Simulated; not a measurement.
# A ladder of settings on random alloy of the zinc-blende GaP-InP line, x = 0.75 (64 atoms), part 2 of 3

One fixed geometry of random alloy of the zinc-blende GaP-InP line, x = 0.75 (64 atoms) is solved on a ladder of settings. A setting counts as converged where the r.m.s. difference of forces stays under 1 % of the r.m.s. force.

Kohn-Sham DFT, PBE, PAW (set soft_2), plane waves.

The cell: 8 Ga, 32 P and 24 In. The host structure and its lattice constant were typed by rule, without a check against the phase diagram. Sampling is at Γ alone, for a cell whose shortest periodic width is 12 Å.

So far. Step 3 (Support functions medium): Forces differ from the reference by 0.25 meV/Å r.m.s., 0.053 % of their size, well within a tolerance of 1 %; the energy by -1.3 meV/atom. It took 3.9 min and 18 cycles; the reference's time can't be set against it, since the two runs asked for unlike analyses. The two runs also began from different starting densities, which bears on cycles and time.

### 5. Functional revPBE

This functional strengthens the gradient correction of exchange, which tends to weaken binding against PBE.

This step: Kohn-Sham DFT, revPBE, PAW (set soft_2), plane waves.

The input, input.yaml:

```yaml
crystal:
  lattice:
    - [11.695, 0.0, 0.0]
    - [0.0, 11.695, 0.0]
    - [0.0, 0.0, 11.695]
  atoms:
    [... the 64 atom lines of step 2 ...]
kpoints:
  mp_grid: { grid: [1, 1, 1] }
hamiltonian:
  xc: revpbe
scf:
  occupations: { method: fermi_dirac, width: 0.05 }
output:
  forces: true
  stress: true
  populations: intrinsic
  dos:
    method: { smearing: { sigma: 0.08 } }
    de: 0.1
    projected: { site_lists: { Ga: [Ga], In: [In], P: [P] } }
  eigenvalues: true
```

Launch:

```bash
dft run input.yaml --threads 4 --pin off --max-ram 8192MiB --backend cpu --events-out ev --progress --plain --runs-dir out
```

Numbers of over 12 decimals in the logs are rounded to 6 here.

The program printed:

```text
[...]
Crystal: 64 atoms, lattice volume = 1599.561 Å³
Basis set: ecut = 420 eV, 31343 PW (Γ), exchange–correlation on 160×160×160 points (8 copies of the dense FFT grid, shifted against one another)
Bands: 352, of which v1, the nominal top of the filled ones, is band 288 counted from 1 (287 counted from 0)
Symmetry: 1 space group operations
[...]
k-points: 1
[...]
SCF iter   1: F=—  HF=-189056.265871 eV  |F-HF|=—  |Δ(HF+E_count)|=         —  Δρ=2.78e-3  dr2=8.90e-2  ethr=1.77e-3  ⟨swp⟩=7.0  Hψ=1494  notcnv=0  defer=40
[...]
SCF iter   7: F=—  HF=-189056.225727 eV  |F-HF|=—  |Δ(HF+E_count)|=   1.26e-5  Δρ=5.77e-6  dr2=1.70e-6  ethr=1.40e-9  ⟨swp⟩=3.0  Hψ=493  notcnv=0  defer=46
SCF iter   8: F=-189056.225728 eV  HF=-189056.225728 eV  |F-HF|=1.17e-7  |Δ(HF+E_count)|=   1.27e-6  Δρ=1.83e-6  dr2=7.59e-8  ethr=1.74e-11  ⟨swp⟩=18.0  Hψ=2465  notcnv=0
SCF 1 converged in 8 iterations: F = -189056.225728 eV  dr2 = 7.59e-8
[...]
SCF converged after 8 iterations
Free energy (F): -189056.225728 eV
[...]
Internal energy: -189056.222724 eV  (E = F + TS)
E sigma→0 (E₀):  -189056.224226 eV
Entropy (-TS):   -0.003004 eV (-0.047 meV/atom)
Fermi energy:    6.984814 eV
[...]
Σ components = -189056.225728   (vs F -189056.225728, Δ=0.00e0)
--- Forces (eV/Å), atoms counted from 1 ---
  atom   1  Ga    -0.25263889     0.15988203    -0.05679625
  atom   2  P      0.40481066    -0.27288689    -0.99212759
  atom   3  In    -0.37897065     0.23905428    -0.31046893
  atom   4  P      0.01804627    -0.11906727     0.47115348
[...]
atom  64  P      0.64823636     0.56063886    -0.66712193
  max |Σ_I F_I| component: 1.24e-5 eV/Å
--- Stress (GPa, compression-positive) ---
        2.053911       0.088839      -0.025001
        0.088839       2.114031       0.123850
       -0.025001       0.123850       2.119698
  P = ⅓ Tr σ = 2.0959 GPa (20.959 kbar)
--- Band table (eV) ---
[...]
--- intrinsic populations: 64 sites ---
  site symbol       q [e]
     0     Ga     12.8981
     1      P      5.1995
     2     In     12.6937
[...]
63      P      5.2565
  spilling = 0.000000 (of n_electrons = 576.000000)
```

Wall time 23 s (4 threads of Arm Neoverse V2, shared host); peak memory 1.9 GiB.

Forces differ from the reference by 8.2 meV/Å r.m.s., 1.7 % of their size; the pressure by +1.3 GPa and the gap by +0.099 eV.

### 6. Cutoff 200 eV

The basis is cut, and this run measures the price in accuracy. It goes from 420 to 200 eV.

This step: Kohn-Sham DFT, PBE, PAW (set soft_2), plane waves.

Changes to input.yaml since step 5:

```diff
@@ -10,3 +10,3 @@
 hamiltonian:
-  xc: revpbe
+  xc: pbe
 scf:
@@ -16,3 +16,3 @@
   stress: true
-  populations: intrinsic
+  populations: true
   dos:
@@ -22 +22,3 @@
   eigenvalues: true
+basis:
+  ecutwfc: "200 eV"
```

The program printed:

```text
Warning: basis.ecutwfc = 200 eV is below the records' recommended 420 eV, and the density's cutoff is lower with it unless basis.ecutrho_ratio is high enough to keep the records' density cutoff: compare with a run at a higher cutoff
[...]
Crystal: 64 atoms, lattice volume = 1599.561 Å³
Basis set: ecut = 200 eV, 10251 PW (Γ), exchange–correlation on 108×108×108 points (8 copies of the dense FFT grid, shifted against one another)
Bands: 352, of which v1, the nominal top of the filled ones, is band 288 counted from 1 (287 counted from 0)
Symmetry: 1 space group operations
[...]
k-points: 1
[...]
SCF iter   1: F=—  HF=-188553.716869 eV  |F-HF|=—  |Δ(HF+E_count)|=         —  Δρ=6.14e-2  dr2=2.82e1  ethr=1.77e-3  ⟨swp⟩=6.0  Hψ=1305  notcnv=0  defer=17
[...]
SCF iter  10: F=-188521.626927 eV  HF=-188521.626927 eV  |F-HF|=1.16e-8  |Δ(HF+E_count)|=   1.88e-7  Δρ=1.33e-6  dr2=7.46e-8  ethr=1.74e-11  ⟨swp⟩=15.0  Hψ=1638  notcnv=0
SCF 1 converged in 10 iterations: F = -188521.626927 eV  dr2 = 7.46e-8
[...]
SCF converged after 10 iterations
Free energy (F): -188521.626927 eV
[...]
Internal energy: -188521.623191 eV  (E = F + TS)
E sigma→0 (E₀):  -188521.625059 eV
Entropy (-TS):   -0.003737 eV (-0.058 meV/atom)
Fermi energy:    6.871190 eV
[...]
--- Forces (eV/Å), atoms counted from 1 ---
  atom   1  Ga    -0.27495445     0.17106128    -0.06005479
  atom   2  P      0.39916585    -0.26581079    -1.03301527
  atom   3  In    -0.42819381     0.26090075    -0.30782553
  atom   4  P      0.02025004    -0.12016282     0.46425140
  atom   5  In    -0.01709787     0.15614616    -0.47013134
  atom   6  P      0.31546809     0.22596862     0.29258319
  atom   7  Ga     0.03894689     0.03600973    -0.05091529
  atom   8  P     -0.24178441     0.06576525    -1.41463526
  atom   9  Ga    -0.19676266     0.12923378     0.08227329
  atom  10  P      0.21810062    -1.24606206    -0.19943810
  atom  11  In     0.01960932     0.07190793     0.07362314
  atom  12  P      1.40906777     0.11534213    -0.05036731
  atom  13  Ga     0.08695354     0.03420522    -0.16301326
  atom  14  P     -1.35153926     0.15732886     0.00706559
[...]
atom  63  In     0.20870573     0.13899009    -0.15356414
  atom  64  P      0.66458838     0.57359263    -0.68198905
  max |Σ_I F_I| component: 6.46e-5 eV/Å
--- Stress (GPa, compression-positive) ---
        0.528527       0.086925      -0.021044
        0.086925       0.603551       0.123568
       -0.021044       0.123568       0.602687
  P = ⅓ Tr σ = 0.5783 GPa (5.783 kbar)
--- Band table (eV) ---
[...]
--- Löwdin populations: 64 sites ---
  site symbol       q [e]
     0     Ga     12.9014
     1      P      5.1503
     2     In     12.6517
[...]
63      P      5.2186
  spilling = 0.003844 (of n_electrons = 576.000000)
```

It took 9.9 s on 4 threads; peak memory 0.87 GiB.

The program notes that the cutoff lies under the one recommended for these potentials.

Forces differ from the reference by 28 meV/Å r.m.s., 5.9 % of their size, far over a tolerance of 1 %; the energy by +4431 meV/atom, the pressure by -0.22 GPa and the gap by +0.074 eV. The setting is coarser than the default on purpose.

### 7. A changed input

The input is spoilt on purpose; the run shows how that looks.

input.yaml, the sections that differ from step 6:

```yaml
scf:
  occupations: { method: fermi_dirac, width: 0.05 }
  max_iter: 5
output:
  forces: true
# crystal, kpoints, hamiltonian: as in step 6
# basis: removed
```

The program printed:

```text
Engine: dft, aarch64-unknown-linux-gnu
Pseudopotentials: kind: paw
Pseudopotential: Ga, paw, valence charge 13, recommended cutoff 420 eV (normal), Ga.paw
Pseudopotential: P, paw, valence charge 5, recommended cutoff 420 eV (normal), P.paw
Pseudopotential: In, paw, valence charge 13, recommended cutoff 420 eV (normal), In.paw
[... 5 lines on functional and potentials left out ...]
Crystal: 64 atoms, lattice volume = 1599.561 Å³
Basis set: ecut = 420 eV, 31343 PW (Γ), exchange–correlation on 160×160×160 points (8 copies of the dense FFT grid, shifted against one another)
Bands: 352, of which v1, the nominal top of the filled ones, is band 288 counted from 1 (287 counted from 0)
Symmetry: 1 space group operations
Space group: P1 (ITA 1), of the structure as read, at distance tolerance 1.2e-4 Å
k-points: 1
[... 7 lines on functional and potentials left out ...]
Initial density: superposition of atomic densities (neutral atoms: chi_scale 0, normalization atom), corrected by the library's trained network
Initial wavefunctions: pseudopotential atomic-orbital guess
Functional: x = pbe(κ = 0.804, μ = 0.219515), c = pbe(β = 0.066725)
SCF iter   1: F=—  HF=-188805.209866 eV  |F-HF|=—  |Δ(HF+E_count)|=         —  Δρ=9.97e-4  dr2=1.75e-2  ethr=1.77e-3  ⟨swp⟩=7.0  Hψ=1494  notcnv=0  defer=41
preconditioner: auto → Resta (q_TF=auto, 2.301 Å⁻¹)  ε∞=3.8  [insulator: Δε(μ)=0.573 eV  Ē_g=13.341 eV  σ=0.050 eV  W_gap=0.99  n_scr=340 (ndim 8)  ℏωp=22.3 eV  f_vac=0.025  D(μ)=0.38/eV (n_scr^D=0)  ε∞_Penn≈3.8]
SCF iter   2: F=—  HF=-188805.178284 eV  |F-HF|=—  |Δ(HF+E_count)|=   3.16e-2  Δρ=4.58e-4  dr2=3.58e-3  ethr=3.03e-6  ⟨swp⟩=3.0  Hψ=764  notcnv=0  defer=46
SCF iter   3: F=—  HF=-188805.179355 eV  |F-HF|=—  |Δ(HF+E_count)|=   1.07e-3  Δρ=2.13e-4  dr2=5.50e-4  ethr=6.22e-7  ⟨swp⟩=2.0  Hψ=925  notcnv=0
automatic band count: iteration 3 solves 333 bands in place of 352: the levels show a gap, and the empty bands left out lie too high to hold charge; the band table lists the bands solved (type scf.n_extra_bands for more)
SCF iter   4: F=—  HF=-188805.178921 eV  |F-HF|=—  |Δ(HF+E_count)|=   4.34e-4  Δρ=7.28e-5  dr2=1.10e-4  ethr=9.55e-8  ⟨swp⟩=1.0  Hψ=930  notcnv=0
SCF iter   5: F=—  HF=-188805.179029 eV  |F-HF|=—  |Δ(HF+E_count)|=   1.08e-4  Δρ=2.30e-5  dr2=1.44e-5  ethr=1.91e-8  ⟨swp⟩=1.0  Hψ=1057  notcnv=0
automatic band count: iteration 5 solves 352 bands in place of 333: the SCF can't look for a level among the bands left out, or has no iteration left to take one in, so it keeps every band
Error: did not converge after 5 iterations: dr2 = 1.44e-5 (threshold 1.00e-6), under the density mixer `msr1`, which `scf.mixing.algorithm: auto` chose by the deck's other keys (type `scf.mixing.algorithm: msr1` to keep it); raise `scf.max_iter`, [...]
```

It took 12 s on 4 threads; peak memory 1.8 GiB.

Residual by cycle:

cycle, log10 residual and a bar from the least value:
```
        1       -1.8 ##############################
        2       -2.4 #######################
        3       -3.3 ###############
        4       -4.0 #########
        5       -4.8
```

No converged result was reached; the numbers in the log don't describe the system.

After 5 cycles the residual stands at 1.4e-5. The cap of 5 cycles in the input ended the loop.

The program's message: “Error: did not converge after 5 iterations: dr2 = 1.44e-5 (threshold 1.00e-6), under the density mixer `msr1`, which `scf.mixing.algorithm: auto` chose by the deck's other keys (type `scf.mixing.algor …”

The fault in the input: too few SCF iterations (scf.max_iter = 5). The fix is to allow more cycles.

### 8. Changed: basis.xc_grid = 1

Changed here: basis.xc_grid = 1.

input.yaml, the sections that differ from step 7:

```yaml
scf:
  occupations: { method: fermi_dirac, width: 0.05 }
output:
  forces: true
  stress: true
  populations: true
  dos:
    method: { smearing: { sigma: 0.1 } }
    de: 0.1
    projected: { site_lists: { Ga: [Ga], In: [In], P: [P] } }
  eigenvalues: true
basis:
  xc_grid: 1
# crystal, kpoints, hamiltonian: as in step 7
```

The program printed:

```text
[...]
Crystal: 64 atoms, lattice volume = 1599.561 Å³
Basis set: ecut = 420 eV, 31343 PW (Γ)
Bands: 352, of which v1, the nominal top of the filled ones, is band 288 counted from 1 (287 counted from 0)
Symmetry: 1 space group operations
[...]
k-points: 1
[...]
SCF iter   1: F=—  HF=-188805.210002 eV  |F-HF|=—  |Δ(HF+E_count)|=         —  Δρ=9.97e-4  dr2=1.75e-2  ethr=1.77e-3  ⟨swp⟩=7.0  Hψ=1494  notcnv=0  defer=41
[...]
SCF iter   7: F=—  HF=-188805.179453 eV  |F-HF|=—  |Δ(HF+E_count)|=   1.78e-6  Δρ=2.76e-6  dr2=3.15e-7  ethr=3.34e-10  ⟨swp⟩=3.0  Hψ=603  notcnv=0  defer=46
SCF iter   8: F=-188805.179453 eV  HF=-188805.179453 eV  |F-HF|=6.96e-8  |Δ(HF+E_count)|=   1.87e-7  Δρ=1.34e-6  dr2=6.80e-8  ethr=1.74e-11  ⟨swp⟩=18.0  Hψ=2199  notcnv=0
SCF 1 converged in 8 iterations: F = -188805.179453 eV  dr2 = 6.80e-8
[...]
SCF converged after 8 iterations
Free energy (F): -188805.179453 eV
[...]
Internal energy: -188805.172435 eV  (E = F + TS)
E sigma→0 (E₀):  -188805.175944 eV
Entropy (-TS):   -0.007018 eV (-0.110 meV/atom)
Fermi energy:    6.862816 eV
[...]
Σ components = -188805.179453   (vs F -188805.179453, Δ=0.00e0)
--- Forces (eV/Å), atoms counted from 1 ---
  atom   1  Ga    -0.24731285     0.15773480    -0.05523586
  atom   2  P      0.39778506    -0.26979849    -0.97409378
  atom   3  In    -0.37508337     0.23699415    -0.30653967
  atom   4  P      0.01932948    -0.11754497     0.46526136
[...]
atom  64  P      0.63682840     0.54982117    -0.65629840
  max |Σ_I F_I| component: 1.19e-3 eV/Å
--- Stress (GPa, compression-positive) ---
        0.757841       0.085811      -0.021908
        0.085811       0.816756       0.120094
       -0.021908       0.120094       0.822274
  P = ⅓ Tr σ = 0.7990 GPa (7.990 kbar)
--- Band table (eV) ---
[...]
--- Löwdin populations: 64 sites ---
  site symbol       q [e]
     0     Ga     12.8864
     1      P      5.1714
     2     In     12.6778
[...]
63      P      5.2287
  spilling = 0.002388 (of n_electrons = 576.000000)
```

Wall time 21 s (4 threads); peak memory 1.8 GiB; 81 s of CPU time.

Forces differ from the reference by 0.083 meV/Å r.m.s., 0.018 % of their size, well within a tolerance of 1 %.

### 9. What each setting buys

Differences are against the plane-wave reference (Kohn-Sham DFT, PBE, PAW (set soft_2), plane waves), whose r.m.s. force component is 0.470 eV/Å. Energies are set beside the reference only for runs with its functional, potentials and electron count. The program adds a Pulay correction for the finite basis to its stress, so pressure follows the cutoff otherwise than in a code without one. Times are for 4 threads of Arm Neoverse V2, shared host. The reference's time includes ELF and grids, which some other runs skip.

| run | Δ force, r.m.s. (meV/Å) | share of r.m.s. force (%) | Δ energy (meV/atom) | Δ pressure (GPa) | Δ gap (eV) | cycles | time | host memory (GiB) |
| --- | --- | --- | --- | --- | --- | --- | --- | --- |
| reference | - | - | - | - | - | 8 | 24 s | 1.9 |
| support functions medium | 0.25 | 0.0533 | -1.32 | 0.0012 | 2.0e-4 | 18 | 3.9 min | 2.6 |
| rPW86 exchange with PBE correlation+rVV10 | 11.1 | 2.37 | - | 0.625 | -0.172 | 8 | 33 s | 2.4 |
| functional revPBE | 8.18 | 1.74 | - | 1.30 | 0.0988 | 8 | 23 s | 1.9 |
| cutoff 200 eV | 27.7 | 5.90 | 4431 | -0.220 | 0.0736 | 10 | 9.9 s | 0.87 |
| basis.xc_grid = 1 | 0.083 | 0.0177 | -0.0063 | 4.0e-4 | 0 | 8 | 21 s | 1.8 |

### 10. The reference in detail

With the settings judged, the reference run is read for its physics.

Length of the force by element:

| element | coordination | atoms | mean length of the force (eV/Å) | spread | least | most |
| --- | --- | --- | --- | --- | --- | --- |
| Ga | all | 8 | 0.194 | 0.105 | 0.045 | 0.341 |
| In | all | 24 | 0.334 | 0.170 | 0.0925 | 0.789 |
| P | all | 32 | 1.02 | 0.417 | 0.185 | 1.62 |

Intrinsic-atomic-orbital charges by element:

| element | coordination | atoms | mean charge (e) | spread | least | most |
| --- | --- | --- | --- | --- | --- | --- |
| Ga | all | 8 | 0.0876 | 0.0017 | 0.0857 | 0.0903 |
| In | all | 24 | 0.29 | 0.0019 | 0.285 | 0.293 |
| P | all | 32 | -0.239 | 0.043 | -0.298 | -0.177 |

Charge against the make-up of the first shell:

| In neighbours of P | atoms | mean charge (e) |
| --- | --- | --- |
| 2 | 10 | -0.184 |
| 3 | 12 | -0.241 |
| 4 | 10 | -0.293 |

Density of states as counts of states in windows of 1 eV (from the Fermi level), total and the larger projections:

| from (eV) | to (eV) | total | P p | In p | In s | P s | Ga p | Ga s |
| --- | --- | --- | --- | --- | --- | --- | --- | --- |
| -14 | -12 | 0.0 | 0.0 | 0.0 | 0.0 | 0.0 | 0.0 | 0.0 |
| -12 | -11 | 2.6 | 0.0 | 0.1 | 0.8 | 1.4 | 0.0 | 0.2 |
| -11 | -10 | 41.0 | 1.2 | 7.1 | 5.2 | 22.1 | 2.1 | 1.7 |
| -10 | -9 | 20.5 | 0.1 | 4.3 | 0.2 | 13.4 | 1.2 | 0.2 |
| -9 | -7 | 0.0 | 0.0 | 0.0 | 0.0 | 0.0 | 0.0 | 0.0 |
| -7 | -6 | 15.5 | 6.9 | 0.8 | 3.6 | 0.1 | 0.2 | 3.6 |
| -6 | -5 | 30.0 | 13.5 | 1.8 | 9.1 | 2.2 | 0.6 | 2.4 |
| -5 | -4 | 4.5 | 2.0 | 0.3 | 1.4 | 0.5 | 0.1 | 0.1 |
| -4 | -3 | 55.2 | 31.9 | 11.6 | 3.5 | 2.5 | 3.8 | 1.1 |
| -3 | -2 | 16.8 | 11.2 | 3.6 | 0.2 | 0.1 | 1.6 | 0.0 |
| -2 | -1 | 64.0 | 48.8 | 10.2 | 0.0 | 0.0 | 4.0 | 0.0 |
| -1 | 0 | 6.0 | 5.4 | 0.3 | 0.0 | 0.0 | 0.1 | 0.0 |
| 0 | 1 | 5.1 | 0.4 | 0.5 | 1.3 | 1.6 | 0.1 | 0.9 |
| 1 | 2 | 18.6 | 3.6 | 4.3 | 2.2 | 2.9 | 1.5 | 2.1 |
| 2 | 3 | 45.5 | 10.5 | 10.5 | 9.0 | 5.6 | 4.3 | 1.6 |
| 3 | 4 | 15.5 | 4.7 | 4.5 | 1.9 | 0.2 | 2.1 | 0.6 |

Between -15 and -14 eV lie 320 more states.

The levels nearest the highest filled one (over half full), pooled over k-points and spins:

| level less the highest filled one (eV) | occupation |
| --- | --- |
| -0.937 | 2 |
| -0.924 | 2 |
| -0.922 | 2 |
| -0.0296 | 2.00 |
| -0.026 | 2.00 |
| 0 | 2.00 |
| 0.564 | 0.01 |
| 1.19 | 0 |
| 1.28 | 0 |
| 1.30 | 0 |
| 1.40 | 0 |
| 1.73 | 0 |

Valence density in the ac plane at fractional y = 0.000, with atoms of Ga and In within 0.2 Å of it. It is the smooth field of the valence electrons, not physical close to the nuclei.

Ten steps, logarithmic in the rise over the least value, from '0' (0 e/Å³) to '9' (34 e/Å³), each cell a mean:
```
862100000000012566410000000000136
221000000000001233210000000000012
000000000000000000000000000000000
000000011100000000000001111000000
000001145310000000000013543100000
000001379731000000000125775200000
000001268521000000000124664200000
000000112110000000000012332100000
000000000000000000000000000000000
110000000000001111100000000000001
431000000000002354310000000000113
962100000000013677420000000000138
852100000000012566410000000000137
211000000000001232110000000000012
000000000000000000000000000000000
000000111110000000000001111000000
000001245421000000000013443100000
000001467641000000000125775200000
000001356531000000000024665200000
000000123210000000000012332100000
000000000000000000000000000000000
100000000000000111100000000000001
431000000000002344210000000000113
972100000000013677420000000000138
```
Columns run along a (11.7 Å), rows up along c (11.7 Å). Atoms in or near the plane, at fractional coordinates: Ga at (0.00, 0.00), In at (0.25, 0.25), Ga at (0.00, 0.50), Ga at (0.25, 0.75), In at (0.50, 0.00), In at (0.75, 0.25), In at (0.50, 0.50), In at (0.75, 0.75).

ELF in the ac plane at fractional y = 0.000, with atoms of Ga and In within 0.2 Å of it. It is the smooth field of the valence electrons, not physical close to the nuclei.

Ten even steps from '0' (0.00) to '9' (0.53), each cell a mean:
```
124542000002444201344310000135531
446875210125764444457642001368754
458998643368996433589974334799864
125799754579975322478864444688642
002466432356642000135544234455310
000244312034420000013341002433100
001255421245421000023442003443100
013588644468753101257754444577521
246899754579986433589985335799853
458997421247985444479863213689975
345763100014554323445531001257643
214441000001334100243210000024430
124542000002344201344310000125431
446875210135764444457642001368754
457998532358996433589974324689864
125797544457985312368974434688642
002454432344542000135544334455310
000234300034320000013342002433100
001244410144420000013442002443200
012575444445653101257654444477521
236898643468985323589974335799853
457987421247885434479863223689975
235663100013554433445421001247643
214441000001334100343210000024430
```
Columns run along a (11.7 Å), rows up along c (11.7 Å). Atoms in or near the plane, at fractional coordinates: Ga at (0.00, 0.00), In at (0.25, 0.25), Ga at (0.00, 0.50), Ga at (0.25, 0.75), In at (0.50, 0.00), In at (0.75, 0.25), In at (0.50, 0.50), In at (0.75, 0.75).

Mean intrinsic-atomic-orbital charges: Ga +0.09, In +0.29, P -0.24 e. Charges this small depend on the projection, at times even in sign. The charge on P changes by -0.054 e for each In neighbour that takes the place of another kind, on average.

(Part 2 of 3 ends here.)

[Logs are printed without paths, hosts, clocks, repeated set-up lines and the standing remarks that a program may print on its own settings, such as how far it seeks lower states.]

[Hosts, paths, dates, database ids (printed as entryN), source tags and the programs' standing remarks are cut or masked in the printed files.]
